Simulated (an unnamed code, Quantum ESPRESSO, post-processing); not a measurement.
# Rh(100), 5 layers, one monolayer of N on hollow sites: vacuum level and surface dipole, part 4 of 5

Aim: the work function of each face of Rh(100), 5 layers, one monolayer of N on hollow sites, and how it moves with functional, pseudopotentials and boundary condition.

Quantum ESPRESSO 7.5; plane-wave DFT, PBE, GBRV ultrasoft pseudopotentials; geometry and cross-check by the unnamed code with PAW datasets.

So far. Step 5 (Ground state: PBE, SSSP efficiency): The upper face goes from 6.185 eV (PBE, GBRV) to 6.172 eV, a change of -0.013 eV. Step 6 (Self-consistent run: PBEsol, GBRV ultrasoft): The upper face goes from 6.185 eV (PBE, GBRV) to 6.251 eV, a change of +0.066 eV.

## Step 7: SCF with pw.x: RPBE, GBRV ultrasoft

Level of this step: plane-wave DFT, RPBE, GBRV ultrasoft pseudopotentials made under PBE (Quantum ESPRESSO 7.5). input_dft overrides the functional of the files.

Input file gbrv-rpbe.in:

```
&control
  prefix = 'gbrv-rpbe'
  outdir = './out'
  pseudo_dir = './pseudo'
  calculation = 'scf'
  tprnfor = .true.
/
&system
  ibrav = 0
  nat = 6
  ntyp = 2
  ecutwfc = 40
  ecutrho = 200
  input_dft = 'rpbe'
  occupations = 'smearing'
  smearing = 'mv'
  degauss = 0.02
  assume_isolated = 'esm'
  esm_bc = 'bc1'
/
&electrons
  conv_thr = 1e-07
  mixing_beta = 0.4
  electron_maxstep = 120
  mixing_mode = 'local-TF'
/
ATOMIC_SPECIES
  Rh  102.9055  rh_pbe_v1.4.uspp.F.UPF
  N   14.0070  n_pbe_v1.2.uspp.F.UPF
CELL_PARAMETERS angstrom
  2.68700576850000 0.00000000000000 0.00000000000000
  0.00000000000000 2.68700576850000 0.00000000000000
  0.00000000000000 0.00000000000000 26.60000000000000
ATOMIC_POSITIONS crystal
  Rh  0.000000000000 0.000000000000 -0.162910081444
  Rh  0.500000000000 0.500000000000 -0.091481510044
  Rh  0.000000000000 0.000000000000 -0.020052938644
  Rh  0.500000000000 0.500000000000 0.051567044771
  Rh  -0.000000000000 0.000000000000 0.132504315031
  N   0.500000000000 0.500000000000 0.162910081444
K_POINTS automatic
  10 10 1 0 0 0
```

Run with:

```console
$ OMP_NUM_THREADS=1 mpirun -n 4 pw.x -nk 4 -in gbrv-rpbe.in > gbrv-rpbe.out
```

The log of the run:

```text
[banner, memory and clock lines left out]
Program PWSCF v.7.5 starts
[citation notice left out]

[...]
Message from routine setup:
[...]
bravais-lattice index     =            0
     lattice parameter (alat)  =       5.0777  a.u.
     unit-cell volume          =    1296.0311 (a.u.)^3
     number of atoms/cell      =            6
     number of atomic types    =            2
     number of electrons       =        80.00
     number of Kohn-Sham states=           48
     kinetic-energy cutoff     =      40.0000  Ry
     charge density cutoff     =     200.0000  Ry
     scf convergence threshold =      1.0E-07
     mixing beta               =       0.4000
     number of iterations used =            8  local-TF  mixing
     Exchange-correlation= RPBE
                           (   1   4  44   4   0   0   0)

     Effective Screening Medium Method
     Boundary Conditions: Vacuum-Slab-Vacuum
     total charge in unit cell        =   0.0000
     grid points for fit at edges     =        4

[...]
PseudoPot. # 1 for Rh read from file:
     ./pseudo/rh_pbe_v1.4.uspp.F.UPF
     Pseudo is Ultrasoft + core correction, Zval = 15.0
     Generated by new atomic code, or converted to UPF format
     Using radial grid of  969 points,  7 beta functions with:
                l(1) =   0
                l(2) =   0
                l(3) =   1
                l(4) =   1
                l(5) =   2
                l(6) =   2
                l(7) =   2
     Q(r) pseudized with  8 coefficients,  rinner =    1.200   1.200   1.200
                                                       1.200   1.200

     PseudoPot. # 2 for N  read from file:
     ./pseudo/n_pbe_v1.2.uspp.F.UPF
     Pseudo is Ultrasoft + core correction, Zval =  5.0
     Generated by new atomic code, or converted to UPF format
     Using radial grid of  729 points,  4 beta functions with:
                l(1) =   0
                l(2) =   0
                l(3) =   1
                l(4) =   1
     Q(r) pseudized with  8 coefficients,  rinner =    0.900   0.900   0.900

     atomic species   valence    mass     pseudopotential
     Rh               15.00   102.90550     Rh( 1.00)
     N                 5.00    14.00700     N ( 1.00)

      8 Sym. Ops. (no inversion) found

[...]
number of k points=    21  Marzari-Vanderbilt smearing, width (Ry)=  0.0200
[...]
Dense  grid:    62047 G-vectors     FFT dimensions: (  24,  24, 240)

     Smooth grid:    44311 G-vectors     FFT dimensions: (  24,  24, 216)

     Initial potential from superposition of free atoms

     starting charge      77.4995, renormalised to      80.0000

     negative rho (up, down):  2.852E-01 0.000E+00
     Starting wfcs are   64 randomized atomic wfcs

     Self-consistent Calculation

     iteration #  1     ecut=    40.00 Ry     beta= 0.40
     Davidson diagonalization with overlap
     c_bands:  1 eigenvalues not converged
     ethr =  1.00E-02,  avg # of iterations =  6.7

     negative rho (up, down):  3.159E-01 0.000E+00

     total energy              =    -873.86963909 Ry
     estimated scf accuracy    <     378.62057126 Ry

     iteration #  2     ecut=    40.00 Ry     beta= 0.40
[...]
negative rho (up, down):  3.221E-01 0.000E+00

[...]
total energy              =    -874.09542985 Ry
     estimated scf accuracy    <      56.60596112 Ry

     iteration #  3     ecut=    40.00 Ry     beta= 0.40
[...]
negative rho (up, down):  3.197E-01 0.000E+00

[...]
total energy              =    -875.14835020 Ry
     estimated scf accuracy    <      10.96208333 Ry

     iteration #  4     ecut=    40.00 Ry     beta= 0.40
[...]
negative rho (up, down):  3.190E-01 0.000E+00

[...]
total energy              =    -875.12216237 Ry
     estimated scf accuracy    <       4.27767045 Ry

     iteration #  5     ecut=    40.00 Ry     beta= 0.40
[...]
negative rho (up, down):  3.157E-01 0.000E+00

[...]
total energy              =    -876.30014802 Ry
     estimated scf accuracy    <      17.37880495 Ry

     iteration #  6     ecut=    40.00 Ry     beta= 0.40
[...]
negative rho (up, down):  3.154E-01 0.000E+00

[...]
total energy              =    -876.16434731 Ry
     estimated scf accuracy    <       3.88024727 Ry

[...]
iteration # 40     ecut=    40.00 Ry     beta= 0.40
[...]
negative rho (up, down):  2.954E-01 0.000E+00

[...]
total energy              =    -876.14684109 Ry
     estimated scf accuracy    <       0.00000039 Ry

     iteration # 41     ecut=    40.00 Ry     beta= 0.40
[...]
negative rho (up, down):  2.954E-01 0.000E+00

[...]
total energy              =    -876.14682949 Ry
     estimated scf accuracy    <       0.00000025 Ry

     iteration # 42     ecut=    40.00 Ry     beta= 0.40
[...]
negative rho (up, down):  2.954E-01 0.000E+00

[...]
total energy              =    -876.14681625 Ry
     estimated scf accuracy    <       0.00000016 Ry

     iteration # 43     ecut=    40.00 Ry     beta= 0.40
[...]
negative rho (up, down):  2.954E-01 0.000E+00

[...]
End of self-consistent calculation

          k = 0.0000 0.0000 0.0000 (  5501 PWs)   bands (ev):

   -52.9725 -52.9725 -52.7394 -52.4685 -52.1579 -52.1262 -52.1262 -51.9866
   -51.9866 -51.8124 -51.6784 -51.6784 -51.4580 -51.4323 -51.4323 -21.7147
   -12.8293 -11.6943 -11.4708 -11.3552 -11.3539 -11.0430 -10.5633 -10.2140
    -9.2929  -9.2039  -9.2039  -8.6957  -8.1491  -8.1491  -7.9908  -7.1217
    -7.1217  -7.0821  -7.0674  -6.7001  -6.2596  -5.9164  -5.9164  -5.7035
    -5.5729  -5.1478  -4.9087  -4.9087  -4.8826  -4.1116  -4.1116  -3.7761

          k = 0.0000 0.1000 0.0000 (  5505 PWs)   bands (ev):

   -53.0145 -52.9685 -52.7343 -52.4595 -52.2156 -52.1193 -52.1064 -52.0324
   -51.9855 -51.8086 -51.7126 -51.6763 -51.4694 -51.4534 -51.4299 -21.5800
   -12.5924 -11.6504 -11.3056 -11.2587 -11.2023 -10.8728 -10.4113 -10.0501
    -9.3463  -9.3191  -9.1261  -8.5733  -8.3181  -8.1299  -8.0658  -7.5221
    -7.3143  -7.0364  -6.9739  -6.6233  -6.3931  -6.2735  -6.2134  -5.7087
    -5.4477  -5.4271  -5.0394  -4.9282  -4.7273  -4.3128  -3.8442  -3.4306

[...]
the Fermi energy is    -5.4791 ev

!    total energy              =    -876.14679219 Ry
     estimated scf accuracy    <       0.00000003 Ry
     smearing contrib. (-TS)   =      -0.00019088 Ry
     internal energy E=F+TS    =    -876.14660131 Ry

     The total energy is F=E-TS. E is the sum of the following terms:
     one-electron contribution =   19891.90714518 Ry
     hartree contribution      =   -9951.01732204 Ry
     xc contribution           =    -155.18228221 Ry
     ewald contribution        =  -10661.85414224 Ry

     convergence has been achieved in  43 iterations

     negative rho (up, down):  2.954E-01 0.000E+00

     Forces acting on atoms (cartesian axes, Ry/au):

     atom    1 type  1   force =     0.00000000    0.00000000    0.00136423
     atom    2 type  1   force =     0.00000000    0.00000000   -0.01806082
     atom    3 type  1   force =     0.00000000    0.00000000    0.00784879
     atom    4 type  1   force =     0.00000000    0.00000000    0.00244589
     atom    5 type  1   force =     0.00000000    0.00000000   -0.00140884
     atom    6 type  2   force =     0.00000000    0.00000000    0.00841565

     Total force =     0.021644     Total SCF correction =     0.001358

[...]
```

This step gave:

```
free energy                                                    : -11920.5844 eV
Fermi energy                                                   : -5.479 eV
vacuum line at the lower end of the cell, over the Fermi level : 4.902 eV
vacuum line at the upper end of the cell, over the Fermi level : 6.056 eV
```

The potential energy, planar mean oscillates, so the rows of the table below give means over windows of 2 Å about each position, cut where the curve ends. Its maxima inside the range that stand out by 2 % of the span (Å: eV): -3.4: -3.23, -1.4: -3.50, 0.4: -3.27, 2.4: -0.971. Its minima: -4.3: -15.7, -2.4: -16.0, -0.6: -16.1, 1.3: -15.8, 3.7: -18.3.

Electrostatic potential energy of an electron; zero at the Fermi level. Table of potential energy, planar mean by z; means over each step:

```tsv
z (Å)	potential energy, planar mean (eV)
-12.30	4.90
-10.30	4.90
-8.30	4.90
-6.30	4.08
-4.30	-8.93
-2.30	-9.71
-0.30	-9.81
1.70	-8.82
3.70	-13.7
5.70	4.65
7.70	6.05
9.70	6.06
11.70	6.06
```

The upper face goes from 6.185 eV (PBE, GBRV) to 6.056 eV, a change of -0.129 eV.

## Step 8: Self-consistent run: no dipole correction

What happens without any correction? The same slab is run as a plain periodic cell.

Level of this step: plane-wave DFT, PBE, GBRV ultrasoft pseudopotentials (Quantum ESPRESSO 7.5).

Input file nodip.in:

```
&control
  prefix = 'nodip'
  outdir = './out'
  pseudo_dir = './pseudo'
  calculation = 'scf'
  tprnfor = .true.
/
&system
  ibrav = 0
  nat = 6
  ntyp = 2
  ecutwfc = 40
  ecutrho = 200
  occupations = 'smearing'
  smearing = 'mv'
  degauss = 0.02
/
&electrons
  conv_thr = 1e-07
  mixing_beta = 0.4
  electron_maxstep = 120
  mixing_mode = 'local-TF'
/
ATOMIC_SPECIES
  Rh  102.9055  rh_pbe_v1.4.uspp.F.UPF
  N   14.0070  n_pbe_v1.2.uspp.F.UPF
CELL_PARAMETERS angstrom
  2.68700576850000 0.00000000000000 0.00000000000000
  0.00000000000000 2.68700576850000 0.00000000000000
  0.00000000000000 0.00000000000000 26.60000000000000
ATOMIC_POSITIONS crystal
  Rh  0.000000000000 0.000000000000 0.312030075200
  Rh  0.500000000000 0.500000000000 0.383458646600
  Rh  0.000000000000 0.000000000000 0.454887218000
  Rh  0.500000000000 0.500000000000 0.526507201415
  Rh  -0.000000000000 0.000000000000 0.607444471675
  N   0.500000000000 0.500000000000 0.637850238089
K_POINTS automatic
  10 10 1 0 0 0
```

Run with:

```console
$ OMP_NUM_THREADS=1 mpirun -n 4 pw.x -nk 4 -in nodip.in > nodip.out
```

The log of the run:

```text
[banner, memory and clock lines left out]
Program PWSCF v.7.5 starts
[citation notice left out]

[...]
Message from routine setup:
[...]
bravais-lattice index     =            0
     lattice parameter (alat)  =       5.0777  a.u.
     unit-cell volume          =    1296.0311 (a.u.)^3
     number of atoms/cell      =            6
     number of atomic types    =            2
     number of electrons       =        80.00
     number of Kohn-Sham states=           48
     kinetic-energy cutoff     =      40.0000  Ry
     charge density cutoff     =     200.0000  Ry
     scf convergence threshold =      1.0E-07
     mixing beta               =       0.4000
     number of iterations used =            8  local-TF  mixing
     Exchange-correlation= SLA  PW   PBE  PBE
                           (   1   4   3   4   0   0   0)

[...]
PseudoPot. # 1 for Rh read from file:
     ./pseudo/rh_pbe_v1.4.uspp.F.UPF
     Pseudo is Ultrasoft + core correction, Zval = 15.0
     Generated by new atomic code, or converted to UPF format
     Using radial grid of  969 points,  7 beta functions with:
                l(1) =   0
                l(2) =   0
                l(3) =   1
                l(4) =   1
                l(5) =   2
                l(6) =   2
                l(7) =   2
     Q(r) pseudized with  8 coefficients,  rinner =    1.200   1.200   1.200
                                                       1.200   1.200

     PseudoPot. # 2 for N  read from file:
     ./pseudo/n_pbe_v1.2.uspp.F.UPF
     Pseudo is Ultrasoft + core correction, Zval =  5.0
     Generated by new atomic code, or converted to UPF format
     Using radial grid of  729 points,  4 beta functions with:
                l(1) =   0
                l(2) =   0
                l(3) =   1
                l(4) =   1
     Q(r) pseudized with  8 coefficients,  rinner =    0.900   0.900   0.900

     atomic species   valence    mass     pseudopotential
     Rh               15.00   102.90550     Rh( 1.00)
     N                 5.00    14.00700     N ( 1.00)

      8 Sym. Ops. (no inversion) found

[...]
number of k points=    21  Marzari-Vanderbilt smearing, width (Ry)=  0.0200
[...]
Dense  grid:    62047 G-vectors     FFT dimensions: (  24,  24, 240)

     Smooth grid:    44311 G-vectors     FFT dimensions: (  24,  24, 216)

     Initial potential from superposition of free atoms

     starting charge      77.4995, renormalised to      80.0000

     negative rho (up, down):  2.854E-01 0.000E+00
     Starting wfcs are   64 randomized atomic wfcs

     Self-consistent Calculation

     iteration #  1     ecut=    40.00 Ry     beta= 0.40
     Davidson diagonalization with overlap
     ethr =  1.00E-02,  avg # of iterations =  4.4

     negative rho (up, down):  2.958E-01 0.000E+00

     total energy              =    -875.73539089 Ry
     estimated scf accuracy    <     181.87153650 Ry

     iteration #  2     ecut=    40.00 Ry     beta= 0.40
[...]
negative rho (up, down):  3.146E-01 0.000E+00

[...]
total energy              =    -875.17403267 Ry
     estimated scf accuracy    <      40.84359230 Ry

     iteration #  3     ecut=    40.00 Ry     beta= 0.40
[...]
negative rho (up, down):  3.141E-01 0.000E+00

[...]
total energy              =    -875.83233684 Ry
     estimated scf accuracy    <      17.74152234 Ry

     iteration #  4     ecut=    40.00 Ry     beta= 0.40
[...]
negative rho (up, down):  3.210E-01 0.000E+00

[...]
total energy              =    -875.86298636 Ry
     estimated scf accuracy    <       0.63097257 Ry

     iteration #  5     ecut=    40.00 Ry     beta= 0.40
[...]
negative rho (up, down):  3.249E-01 0.000E+00

[...]
total energy              =    -875.91957284 Ry
     estimated scf accuracy    <       3.60736402 Ry

     iteration #  6     ecut=    40.00 Ry     beta= 0.40
[...]
negative rho (up, down):  3.243E-01 0.000E+00

[...]
total energy              =    -875.90032297 Ry
     estimated scf accuracy    <       1.45091886 Ry

[...]
iteration # 23     ecut=    40.00 Ry     beta= 0.40
[...]
negative rho (up, down):  2.952E-01 0.000E+00

[...]
total energy              =    -875.91245728 Ry
     estimated scf accuracy    <       0.00000061 Ry

     iteration # 24     ecut=    40.00 Ry     beta= 0.40
[...]
negative rho (up, down):  2.952E-01 0.000E+00

[...]
total energy              =    -875.91245740 Ry
     estimated scf accuracy    <       0.00000054 Ry

     iteration # 25     ecut=    40.00 Ry     beta= 0.40
[...]
negative rho (up, down):  2.952E-01 0.000E+00

[...]
total energy              =    -875.91245745 Ry
     estimated scf accuracy    <       0.00000012 Ry

     iteration # 26     ecut=    40.00 Ry     beta= 0.40
[...]
negative rho (up, down):  2.951E-01 0.000E+00

[...]
End of self-consistent calculation

          k = 0.0000 0.0000 0.0000 (  5501 PWs)   bands (ev):

   -42.8390 -42.8390 -42.6043 -42.3346 -42.0230 -41.9907 -41.9907 -41.8507
   -41.8507 -41.6761 -41.5423 -41.5423 -41.3249 -41.2993 -41.2993 -11.6125
    -2.7548  -1.6120  -1.3895  -1.2676  -1.2626  -0.9490  -0.4735  -0.1179
     0.8051   0.8988   0.8988   1.4040   1.9515   1.9515   2.1037   2.9828
     2.9828   3.0211   3.0295   3.4095   3.8509   4.1928   4.1928   4.4095
     4.5239   4.9681   5.2047   5.2047   5.2339   6.0031   6.0031   6.3339

          k = 0.0000 0.1000 0.0000 (  5505 PWs)   bands (ev):

   -42.8812 -42.8349 -42.5992 -42.3256 -42.0807 -41.9838 -41.9711 -41.8967
   -41.8495 -41.6722 -41.5767 -41.5402 -41.3364 -41.3203 -41.2968 -11.4768
    -2.5175  -1.5670  -1.2221  -1.1723  -1.1108  -0.7781  -0.3207   0.0458
     0.7559   0.7787   0.9720   1.5263   1.7810   1.9704   2.0327   2.5769
     2.7902   3.0667   3.1293   3.4858   3.7095   3.8368   3.8956   4.3999
     4.6666   4.6849   5.0762   5.1768   5.3878   5.8013   6.2704   6.6767

[...]
the Fermi energy is     4.6320 ev

!    total energy              =    -875.91245742 Ry
     estimated scf accuracy    <       0.00000008 Ry
     smearing contrib. (-TS)   =      -0.00021379 Ry
     internal energy E=F+TS    =    -875.91224363 Ry

     The total energy is F=E-TS. E is the sum of the following terms:
     one-electron contribution =  -10071.05608173 Ry
     hartree contribution      =    5060.13550813 Ry
     xc contribution           =    -154.85538394 Ry
     ewald contribution        =    4289.86371392 Ry

     convergence has been achieved in  26 iterations

     negative rho (up, down):  2.951E-01 0.000E+00

     Forces acting on atoms (cartesian axes, Ry/au):

     atom    1 type  1   force =     0.00000000    0.00000000    0.00958616
     atom    2 type  1   force =     0.00000000    0.00000000   -0.01841430
     atom    3 type  1   force =     0.00000000    0.00000000    0.00792995
     atom    4 type  1   force =     0.00000000    0.00000000    0.00060352
     atom    5 type  1   force =     0.00000000    0.00000000   -0.00264561
     atom    6 type  2   force =     0.00000000    0.00000000    0.00294029

     Total force =     0.022580     Total SCF correction =     0.001531

[...]
```

## Step 9: Electrostatic potential

plot_num = 11 writes the bare and Hartree potential. It leaves out exchange and correlation, which fade slowly, so it flattens close to the surface.

Input file nodip.pot.in:

```
&inputpp
  prefix = 'nodip'
  outdir = './out'
  filplot = 'nodip.pot.dat'
  plot_num = 11
/
```

Run with:

```console
$ OMP_NUM_THREADS=1 mpirun -n 4 pp.x -in nodip.pot.in > nodip.pot.out
```

Electrostatic potential energy of an electron; zero at the Fermi level. Table of potential energy, planar mean by z:

```tsv
z (Å)	potential energy, planar mean (eV)
0.0	5.55
0.5	5.51
1.0	5.48
1.5	5.44
2.0	5.41
2.5	5.37
3.0	5.34
3.5	5.30
4.0	5.27
4.5	5.23
5.0	5.19
5.5	5.13
6.0	5.00
6.5	4.62
7.0	3.30
7.5	-2.17
8.0	-12.8
8.5	-14.4
9.0	-5.50
9.5	-5.75
10.0	-14.7
10.5	-13.4
11.0	-4.42
11.5	-7.77
12.0	-15.7
12.5	-11.7
13.0	-3.43
13.5	-9.40
14.0	-15.7
14.5	-9.35
15.0	-1.14
15.5	-6.59
16.0	-16.7
16.5	-17.8
17.0	-14.3
17.5	0.728
18.0	5.23
18.5	5.96
19.0	6.05
19.5	6.04
20.0	6.01
20.5	5.98
21.0	5.94
21.5	5.91
22.0	5.87
22.5	5.84
23.0	5.80
23.5	5.77
24.0	5.73
24.5	5.70
25.0	5.66
25.5	5.63
26.0	5.59
```

The vacuum now slopes by 70 meV/Å: the images' field stands in it, and it also polarises the slab.

## Step 10: All levels side by side

All levels:

```tsv
level	upper face (eV)	lower face (eV)	dipole (e Å)	CPU time (s)
QE PBE GBRV, ESM bc1	6.185	5.079	-	-
QE PBE SSSP efficiency, ESM bc1	6.172	5.071	-	-
QE PBEsol GBRV ultrasoft, ESM bc1	6.251	5.22	-	-
QE RPBE GBRV ultrasoft, ESM bc1	6.056	4.902	-	-
QE PBE GBRV, periodic uncorrected (sloping vacuum, so no single level)	5.793	5.37	-	-
unnamed-code PBE PAW, sawtooth (time of the whole relaxation)	6.161	5.075	-0.04332	101.9
```

The times are CPU seconds on a shared host.

(Part 4 of 5 ends here.)

[Logs are printed without paths, hosts, clocks, repeated set-up lines and the standing remarks that a program may print on its own settings, such as how far it seeks lower states.]

[Hosts, paths, dates, database ids (printed as entryN), source tags and the programs' standing remarks are cut or masked in the printed files.]

[Maps of the electrostatic potential energy from the unnamed code leave out the sawtooth potential of an applied field or a dipole correction, so their vacuum need not be flat; planar profiles and work functions include it.]
